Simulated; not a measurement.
# Calculated records

```json
{"subject": "Simulated STM of Ag(322)", "lattice_ang": [[2.8921, 0.0, 0.0], [0.0, 11.9243, 0.0], [0.0, 0.0, 25.9277]], "atoms": [["Ag", 0.5, 0.3824, 0.3278], ["Ag", 0.0, 0.1765, 0.347], ["Ag", 0.5, 0.9706, 0.3661], ["Ag", 0.0, 0.7647, 0.3852], ["Ag", 0.5, 0.5588, 0.4044], ["Ag", 0.0, 0.3529, 0.4235], ["Ag", 0.5, 0.1463, 0.4429], ["Ag", 0.0, 0.9395, 0.4615], ["Ag", 0.5, 0.7323, 0.4803], ["Ag", 0.0, 0.526, 0.5002], ["Ag", 0.5, 0.3216, 0.5185], ["Ag", 0.0, 0.115, 0.537], ["Ag", 0.5, 0.9082, 0.5554], ["Ag", 0.0, 0.7002, 0.5743], ["Ag", 0.5, 0.4934, 0.5973], ["Ag", 0.0, 0.2891, 0.6142], ["Ag", 0.5, 0.085, 0.6325], ["Ag", 0.0, 0.8811, 0.6509], ["Ag", 0.5, 0.6763, 0.6674]], "method": "plane-wave DFT, PBE-D3(BJ), built-in PAW; Tersoff-Hamann images (and 1 further level or step)", "program": "unnamed code", "settings_of_one_run": "cutoff 420 eV, 20×6×1 k-mesh, Fermi-Dirac occupations, smearing width 0.05 eV, surface Ag(322), biases (-0.05, -0.4, -1.2, 0.05, 0.4, 1.2) V, heights (2.5, 4) Å, PAW set soft 2", "cost": "4 runs, 19 min in all on 4 threads of Intel Xeon Platinum 8375C at 2.90GHz (Ice Lake), shared host (the runs of this entry)", "notes": "The program’s warnings: xc potential rough in thin density. Windows of 0.1 eV or less hold few states of the mesh, so their images are sensitive to sampling. The in-plane cell was held at the value typed in, not relaxed. Spin-orbit coupling is left out, which matters for the bands of elements this heavy.", "results": {"work_function": "4.36 eV", "filled_states_sample_bias_minus_0p05_v_setpoint_the_mean_density_at_2p5_a": "corrugation 1.5 Å, highest over Ag", "filled_states_sample_bias_minus_0p05_v_setpoint_the_mean_density_at_4_a": "corrugation 1.2 Å, highest over Ag", "filled_states_sample_bias_minus_0p4_v_setpoint_the_mean_density_at_4_a": "corrugation 1.3 Å, highest over Ag", "filled_states_sample_bias_minus_1p2_v_setpoint_the_mean_density_at_2p5_a": "corrugation 1.4 Å, highest over Ag", "filled_states_sample_bias_minus_1p2_v_setpoint_the_mean_density_at_4_a": "corrugation 1.1 Å, highest over Ag", "empty_states_sample_bias_plus_0p05_v_setpoint_the_mean_density_at_4_a": "corrugation 2.0 Å, highest 0.9 Å off the nearest upper atom (Ag)", "empty_states_sample_bias_plus_0p4_v_setpoint_the_mean_density_at_4_a": "corrugation 1.4 Å, highest over Ag", "empty_states_sample_bias_plus_1p2_v_setpoint_the_mean_density_at_4_a": "corrugation 1.3 Å, highest over Ag"}}
```

[Logs are printed without paths, hosts, clocks, repeated set-up lines and the standing remarks that a program may print on its own settings, such as how far it seeks lower states.]

[Hosts, paths, dates, database ids (printed as entryN), source tags and the programs' standing remarks are cut or masked in the printed files.]
